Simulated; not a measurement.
# H-terminated Si(111) with 2 oxygen atoms in back bonds of a 2×2 cell: bands and core levels, part 3 of 3

Aim: core-level components, unfolded bands and work function of H-terminated Si(111) with 2 oxygen atoms in back bonds of a 2×2 cell.

DFT, PBE, plane-wave PAW, default files, scalar-relativistic.

So far, gap on the k-mesh (eV): step 2 (bands by layer) 1.10.

## 3. Core levels by total-energy differences

XPS shifts tell sites apart. Each chosen atom gets a core hole in a self-consistent pass of its own.

input.yaml reads:

```yaml
crystal:
  lattice:
    - [7.6791796437, 0.0, 0.0]
    - [3.8395898218, 6.6503646517, 0.0]
    - [0.0, 0.0, 24.4837769138]
  atoms:
    - { symbol: H, position: [0.1757372551, -0.0878686275, 0.7206868471] }
    - { symbol: H, position: [0.478938221, 0.006443344, 0.6943949006] }
    - { symbol: H, position: [0.0022083137, 0.4988958431, 0.6912468731] }
    - { symbol: H, position: [0.478938221, 0.5146184351, 0.6943949006] }
    - { symbol: Si_h, position: [0.0797707292, -0.0398853646, 0.6657471133] }
    - { symbol: Si, position: [0.486956579, 0.0044366839, 0.6330632395] }
    - { symbol: Si, position: [0.0005723892, 0.4997138054, 0.6300053152] }
    - { symbol: Si_h, position: [0.486956579, 0.508606737, 0.6330632395] }
    - { symbol: O, position: [0.9265491036, 0.1999373755, 0.6598977625] }
    - { symbol: O_h, position: [0.9265491036, 0.8735135209, 0.6598977625] }
    - { symbol: Si_h, position: [0.8193519874, 0.3539896285, 0.6065251015] }
    - { symbol: Si, position: [0.3310524259, 0.3344737871, 0.5999496576] }
    - { symbol: Si, position: [0.8193519874, 0.8266583841, 0.6065251015] }
    - { symbol: Si, position: [0.3288325601, 0.83558372, 0.5997772432] }
    - { symbol: Si, position: [0.8343998254, 0.3244694631, 0.5088615358] }
    - { symbol: Si, position: [0.3318192717, 0.3340903641, 0.5046215669] }
    - { symbol: Si, position: [0.8343998254, 0.8411307115, 0.5088615358] }
    - { symbol: Si, position: [0.3314169218, 0.8342915391, 0.5044420263] }
    - { symbol: Si_h, position: [0.1639285962, 0.1677990634, 0.473488691] }
    - { symbol: Si, position: [0.6646625952, 0.1676687024, 0.4729696721] }
    - { symbol: Si, position: [0.1639285962, 0.6682723404, 0.473488691] }
    - { symbol: Si, position: [0.6715132443, 0.6642433779, 0.4763209149] }
    - { symbol: Si, position: [0.166666667, 0.1666666665, 0.377546039] }
    - { symbol: Si, position: [0.666666667, 0.1666666665, 0.377546039] }
    - { symbol: Si, position: [0.166666667, 0.6666666665, 0.377546039] }
    - { symbol: Si, position: [0.666666667, 0.6666666665, 0.377546039] }
    - { symbol: Si, position: [0.0, 0.0, 0.345534924] }
    - { symbol: Si, position: [0.5, 0.0, 0.345534924] }
    - { symbol: Si, position: [0.0, 0.5, 0.345534924] }
    - { symbol: Si, position: [0.5, 0.5, 0.345534924] }
    - { symbol: H, position: [0.0, 0.0, 0.285903602] }
    - { symbol: H, position: [0.5, 0.0, 0.285903602] }
    - { symbol: H, position: [0.0, 0.5, 0.285903602] }
    - { symbol: H, position: [0.5, 0.5, 0.285903602] }
kpoints:
  mp_grid: { grid: [3, 3, 1] }
scf:
  occupations: { method: fermi_dirac, width: 0.02 }
  n_extra_bands: 24
hamiltonian:
  xc: pbe
  pseudopotentials: { kind: paw }
output:
  forces: true
  write_potential: true
  volumetric_format: []
  core_levels:
    shells: { Si_h: "2p", O_h: "1s" }
    counted_from: conduction_bottom
    add_spin: false
efield:
  axis: 3
  dipole_correction: true
```

Started as:

```
$ dft run input.yaml --threads 4 --pin off --max-ram 8192MiB --backend cpu --events-out ev --progress --plain --runs-dir out
```

Numbers of over 12 decimals in the logs are rounded to 6 here.

The program printed:

```text
[...]
Crystal: 34 atoms, lattice volume = 1250.370 Å³
Basis set: ecut = 420 eV, 24399 PW (Γ), exchange–correlation on 108×108×360 points (8 copies of the dense FFT grid, shifted against one another)
Bands: 82, of which v1, the nominal top of the filled ones, is band 58 counted from 1 (57 counted from 0)
Symmetry: 1 space group operations
[...]
k-points: 5 of 9 (time reversal used)
[...]
SCF iter   1: F=—  HF=-16520.787035 eV  |F-HF|=—  |Δ(HF+E_count)|=         —  Δρ=2.40e-3  dr2=4.78e-1  ethr=1.77e-3  p=-0.099 e·Å  D=-1.43e-2 V/Å  ΔV_dip=0.35 eV  dr2_dipole=1.51e-3  V_vac-E_F(+/−)=4.19/3.84 eV  ⟨swp⟩=8.4  Hψ=2290  notcnv=0  defer=29
[...]
SCF iter   9: F=-16520.715533 eV  HF=-16520.715533 eV  |F-HF|=3.18e-9  |Δ(HF+E_count)|=   2.59e-7  Δρ=9.18e-7  dr2=1.76e-8  ethr=8.62e-11  p=-0.114 e·Å  D=-1.64e-2 V/Å  ΔV_dip=0.40 eV  dr2_dipole=1.88e-12  V_vac-E_F(+/−)=4.54/4.13 eV  ⟨swp⟩=27.8  Hψ=4235  notcnv=0
SCF 1 converged in 9 iterations: F = -16520.715533 eV  dr2 = 1.76e-8
[...]
── core hole 1/5: 2p of Si_h 4 ──
── 2p of Si_h 4: 101.336 eV over the cell without the hole, in 13 iterations ──
── core hole 2/5: 2p of Si_h 7 ──
── 2p of Si_h 7: 99.930 eV over the cell without the hole, in 12 iterations ──
── core hole 3/5: 1s of O_h 9 ──
── 1s of O_h 9: 530.761 eV over the cell without the hole, in 12 iterations ──
── core hole 4/5: 2p of Si_h 10 ──
── 2p of Si_h 10: 100.326 eV over the cell without the hole, in 13 iterations ──
── core hole 5/5: 2p of Si_h 18 ──
── 2p of Si_h 18: 99.947 eV over the cell without the hole, in 15 iterations ──
SCF converged after 9 iterations
Free energy (F): -16520.715533 eV
[...]
Internal energy: -16520.715533 eV  (E = F + TS)
E sigma→0 (E₀):  -16520.715533 eV
Fermi energy:    0.112324 eV
Dipole field:    D = -0.016427 V/Å  (p = -0.113508 e·Å, saw-weighted, corrected)
Work function:   Φ+ = 4.5352 eV   Φ− = 4.1330 eV
[...]
--- Forces (eV/Å), atoms counted from 1 ---
  atom   1  H        0.00899563    -0.00519586     0.01019095
  atom   2  H        0.00121171    -0.00279845     0.00252392
  atom   3  H       -0.00563558     0.00325358     0.00236644
  atom   4  H        0.00302962     0.00034977     0.00252412
  atom   5  Si_h    -0.02047717     0.01182788    -0.01965322
  atom   6  Si       0.00262503     0.01085647    -0.00368748
  atom   7  Si       0.00471995    -0.00272605     0.00142179
  atom   8  Si_h    -0.00808924    -0.00770193    -0.00368763
  atom   9  O        0.00679726    -0.00493747    -0.00988293
  atom  10  O_h      0.00766800    -0.00341872    -0.00988954
  atom  11  Si_h    -0.00309019    -0.00809219     0.00736415
  atom  12  Si      -0.00529855     0.00305873    -0.00557019
  atom  13  Si       0.00546448     0.00672385     0.00736806
  atom  14  Si      -0.00001546     0.00000923     0.01788506
  atom  15  Si      -0.00160672     0.00041084     0.00907769
  atom  16  Si       0.00145625    -0.00084100    -0.00021014
  atom  17  Si      -0.00115922     0.00118625     0.00907736
  atom  18  Si      -0.00036849     0.00021295    -0.00255275
  atom  19  Si_h     0.00053370     0.00491002    -0.00402818
  atom  20  Si       0.00497846    -0.00287438    -0.00428648
  atom  21  Si      -0.00398546    -0.00291709    -0.00402833
  atom  22  Si       0.00354057    -0.00204400    -0.00616363
  atom  23  Si      -0.06778785     0.03216513    -0.17090649
  atom  24  Si       0.02630750    -0.01518873    -0.24941455
  atom  25  Si      -0.06174986     0.04262337    -0.17090660
  atom  26  Si       0.10840554    -0.06258805     0.28165533
  atom  27  Si      -0.00129575     0.00074801     0.81078617
  atom  28  Si       0.02431402     0.05107471     0.89517855
  atom  29  Si       0.01290247    -0.00744903     0.81513048
  atom  30  Si      -0.03207497    -0.04659373     0.89517849
  atom  31  H        0.00020440    -0.00011802    -0.77857792
  atom  32  H       -0.01888760    -0.02797570    -0.77239777
  atom  33  H       -0.00641299     0.00370257    -0.77947357
  atom  34  H        0.01478389     0.03034503    -0.77239785
  max |Σ_I F_I| component: 1.33e-5 eV/Å
--- Band table (eV; the first three rows and the last of 5) ---
  k-point 0: bands = [... 54 lower, -1.0458, -0.6918, -0.5424, -0.4385, 0.6631, 0.8028, 0.8475, 1.0015, ... 20 higher]
  k-point 1: bands = [... 54 lower, -1.5871, -1.3377, -1.0854, -0.8108, 0.8771, 1.2372, 1.5029, 1.6481, ... 20 higher]
  k-point 2: bands = [... 54 lower, -1.4371, -1.2692, -1.0607, -0.7840, 0.8608, 1.1506, 1.5594, 1.7093, ... 20 higher]
  k-point 4: bands = [... 54 lower, -1.7210, -1.6644, -1.2754, -1.1917, 1.4277, 1.6557, 2.0281, 2.1642, ... 20 higher]
--- Core levels from the conduction bottom, as differences alone (as output.core_levels.counted_from types it; a hole's nearest image at 7.7 Å) ---
  the holes have no spin, as output.core_levels.add_spin types it
  atom         alike  shell      binding/eV   shift/eV difference/eV images/eV   SCF
  Si_h 4           1     2p               –     +0.000       101.336         –    13
  Si_h 7           1     2p               –     -1.406        99.930         –    12
  O_h 9            1     1s               –     +0.000       530.761         –    12
  Si_h 10          1     2p               –     -1.010       100.326         –    13
  Si_h 18          1     2p               –     -1.389        99.947         –    15
  the dataset of Si_h with a 2p hole: scattering error 0.000 eV (0.000 eV in the local channel); free atom: scalar-relativistic, large and small components
  the two lines of Si_h's 2p: 2p1/2 +0.408 eV and 2p3/2 -0.204 eV off its levels, 1 : 2 in strength
  the dataset of O_h with a 1s hole: scattering error 0.001 eV (0.001 eV in the local channel); free atom: scalar-relativistic, large and small components
```

The job ended after 2 min (4 threads of Intel Xeon at 2.80GHz (Skylake/Cascade Lake), shared host; peak memory 2.5 GiB; 7.3 min of CPU time).

This step gave:

* symmetry operations: 1

Each level is the free energy with the hole less that without it. The electron stays in the lowest empty state, so these are excitation energies, not binding energies. The hole's nearest image is 7.7 Å away, and the holes carry no spin, so absolute levels are rough.

```tsv
atom	region	shell	level (eV)	shift (eV)	potential at nucleus, shift (V)	j lines (eV)	doubts
Si5	layer 1	2p	101.34	+1.39	+0.68	101.74 / 101.13	-
Si8	layer 1	2p	99.93	-0.02	-0.39	100.34 / 99.73	-
O10	adsorbate	1s	530.76	-	+0.00	-	-
Si11	layer 2	2p	100.33	+0.38	+0.33	100.73 / 100.12	-
Si19	middle	2p	99.95	+0.00	+0.00	100.35 / 99.74	-
```

Levels of p, d and f shells are means over their two j lines, weighted by degeneracy; the splitting comes from the atom's own solve. Shifts count from the last listed atom of each element. With the electron kept in the cell, its attraction to the hole differs by site and enters these shifts. A higher potential at the nucleus binds core electrons more tightly, so that column is a rough initial-state shift.

The Si 2p lines of the listed atoms alone (other atoms of the cell aren't counted), as Gaussians 0.5 eV wide, no depth weighting. The intensity by Si 2p level; read off at these points:

```tsv
Si 2p level (eV)	intensity (%)
98.80	0.00572
99.00	0.227
99.20	3.78
99.40	25.8
99.60	74.7
99.80	100.0
100.00	89.8
100.20	85.2
100.40	68.8
100.60	45.3
100.80	38.9
101.00	47.0
101.08	49.1
101.20	44.8
101.40	26.1
101.60	21.5
101.80	21.7
102.00	10.7
102.20	2.21
102.40	0.189
102.60	0.00665
```

## 4. What came out

```yaml
ionisation_potential: 5.09 eV (upper face; lower face 4.68 eV)
electron_affinity_kohn_sham: 3.98 eV (slab's lowest empty level against the upper vacuum)
si_core_shifts_among_the_listed_atoms_from_the_last_listed_one: -0.02 to +1.39 eV
```

The valence top of H-terminated Si(111) with 2 oxygen atoms in back bonds of a 2×2 cell lies 5.09 eV (upper face; lower face 4.68 eV) below the vacuum and the lowest empty level 3.98 eV below the vacuum of the upper face. Only the strongest levels a point were stored, too few to count surface states. The upper face's value lies 0.40 eV above that of the hydrogen-covered lower face; the difference is the dipole step of the groups. Core shifts: Si -0.02 to +1.39 eV. Among the sites run, the most bound Si 2p level is that of Si5 (layer 1), bonded to 2 O, 1 Si and 1 H; the least bound, 1.41 eV shallower, that of Si8 (layer 1), bonded to 3 Si and 1 H. That is the order that electronegative neighbours give as a rule, though screening of the hole enters too. These are excitation energies with the electron kept in the cell, so its attraction to the hole, which differs by site, enters the order. At 21.2 eV the valence spectrum has its highest listed peaks within 10.8 eV at 0.8 eV (O 2p), 4.1 eV (O 2p), 7.1 eV (O 2p) and 9.2 eV (O 2p). At 1486.7 eV the valence spectrum has its highest listed peaks within 13 eV at 2.5 eV (Si 3p), 3.5 eV (mixed, Si 3p leading), 6.4 eV (Si 3s) and 9.3 eV (Si 3s). The shell named is the one with most of the intensity, cross sections included, not always the one with most states there. In the main run, from 1486.7 eV towards hard X-rays the Si 3s share grows by 23 points, as its cross section falls more slowly with photon energy than those of the shells it gains on. The spectra rest on a 3×3×1 mesh, so closely spaced maxima can be ripples of the mesh. The slab's own atoms span 7.8 Å, so bulk bands appear as a few quantum-well levels, and states of the two faces can mix. The affinity uses the Kohn–Sham gap, which is too small, so the true affinity is lower and the true ionisation potential usually higher.

[Logs are printed without paths, hosts, clocks, repeated set-up lines and the standing remarks that a program may print on its own settings, such as how far it seeks lower states.]

[Hosts, paths, dates, database ids (printed as entryN), source tags and the programs' standing remarks are cut or masked in the printed files.]

[Maps of the electrostatic potential energy from the program leave out the sawtooth potential of an applied field or a dipole correction, so their vacuum need not be flat; work functions include it.]
